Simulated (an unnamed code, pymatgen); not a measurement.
# Tl2H4Pd: diffraction from a script

Wanted: positions, intensities and indices of the lines of Tl2H4Pd. A made-up structure: cell and coordinates come from a PBEsol relaxation of a made-up starting structure.

Library: pymatgen 2026.9.24; kinematic powder neutron diffraction, constant wavelength, bound coherent scattering lengths of natural elements, Lorentz factor 1/(sin² θ cos θ), nuclear scattering alone.

## Run 1: neutrons of λ = 1 Å

Contents of POSCAR:

```
sample
1.0
    4.9597042100     0.0000000000     0.0000000000
    0.0000000000     4.9597042100     0.0000000000
    0.0000000000     0.0000000000     8.1133127300
Tl Pd H
4 2 8
Direct
0.50000000 0.00000000 0.25000000
0.00000000 0.50000000 0.25000000
0.00000000 0.50000000 0.75000000
0.50000000 0.00000000 0.75000000
0.00000000 0.00000000 0.00000000
0.50000000 0.50000000 0.50000000
0.23564000 0.76436000 0.00000000
0.76436000 0.23564000 0.00000000
0.76436000 0.76436000 0.00000000
0.23564000 0.23564000 0.00000000
0.73564000 0.26436000 0.50000000
0.26436000 0.73564000 0.50000000
0.26436000 0.26436000 0.50000000
0.73564000 0.73564000 0.50000000
```

Contents of run.py:

```python
from pymatgen.analysis.diffraction.neutron import NDCalculator
from pymatgen.core import Structure

s = Structure.from_file("POSCAR")
print(s.composition.formula, "|", len(s), "sites | density %.3f g/cm^3" % s.density)
calc = NDCalculator(wavelength=1, debye_waller_factors={"Tl": 0.34, "Pd": 0.45, "H": 1.23})
pat = calc.get_pattern(s, two_theta_range=(2, 50))
from math import pi
print("  2theta        Q        d        I  hkl")
for tt, d, i, hkls in zip(pat.x, pat.d_hkls, pat.y, pat.hkls):
    if i >= 0.5:
        print(f"{tt:8.3f} {2 * pi / d:8.4f} {d:8.4f} {i:8.2f}  " + " ".join("(" + " ".join(map(str, h["hkl"])) + ")x%d" % h["multiplicity"] for h in hkls))
```

```console
$ python run.py
```

```text
Tl4 H8 Pd2 | 14 sites | density 8.640 g/cm^3
  2theta        Q        d        I  hkl
  13.571   1.4848   4.2317     8.63  (1 0 1)x8
  14.160   1.5489   4.0567    66.18  (0 0 2)x2
  16.393   1.7916   3.5070    19.65  (1 1 0)x4
  21.726   2.3683   2.6531    88.02  (1 1 2)x8
  23.264   2.5337   2.4799   100.00  (2 0 0)x4
  24.313   2.6462   2.3744     2.72  (1 0 3)x8
  27.029   2.9367   2.1395    10.69  (2 1 1)x16
  27.338   2.9696   2.1158     0.55  (2 0 2)x8
  28.542   3.0977   2.0283     2.02  (0 0 4)x2
  33.090   3.5785   1.7558     9.81  (1 1 4)x8
  33.135   3.5832   1.7535     3.47  (2 2 0)x4
  33.901   3.6636   1.7150     6.74  (2 1 3)x16
  35.956   3.8786   1.6199     5.42  (3 0 1)x8
  36.196   3.9036   1.6096    36.86  (2 2 2)x8
  37.140   4.0019   1.5700    76.19  (2 0 4)x8
  37.180   4.0061   1.5684     7.25  (3 1 0)x8
  37.835   4.0741   1.5422     1.15  (1 0 5)x8
  39.972   4.2951   1.4629    54.70  (3 1 2)x16
  41.522   4.4544   1.4106     4.00  (3 0 3)x8
  43.402   4.6466   1.3522     6.47  (0 0 6)x2
  44.287   4.7366   1.3265     4.50  (2 2 4)x8
  44.889   4.7977   1.3096     3.79  (2 1 5)x16
  46.694   4.9800   1.2617    19.49  (1 1 6)x8
  47.530   5.0641   1.2407     9.11  (3 1 4)x16
  47.563   5.0674   1.2399     2.20  (4 0 0)x4
  49.695   5.2804   1.1899     1.43  (4 1 1)x16
  49.880   5.2988   1.1858    17.85  (4 0 2)x8
```

Time and hardware: 1.8 s on 4 threads of AMD EPYC 7B13 (Zen 3), with other jobs on the host, peak memory 0.16 GiB.

27 lines are printed; the strongest is 200 at 23.26° (d = 2.480 Å).

**Reading.** The cell of run 1 is tetragonal, I4/mmm. All indices obey h+k+l=2n, so the lattice is body-centred (I). The space group sets no further condition on zones or rows. Absences alone leave I4, I-4, I4/m, I422, I4mm, I-4m2, I-42m and I4/mmm; intensities must choose among them.

[Logs are printed without paths, hosts, clocks, repeated set-up lines and the standing remarks that a program may print on its own settings, such as how far it seeks lower states.]

[A formula made up here can match a known compound.]
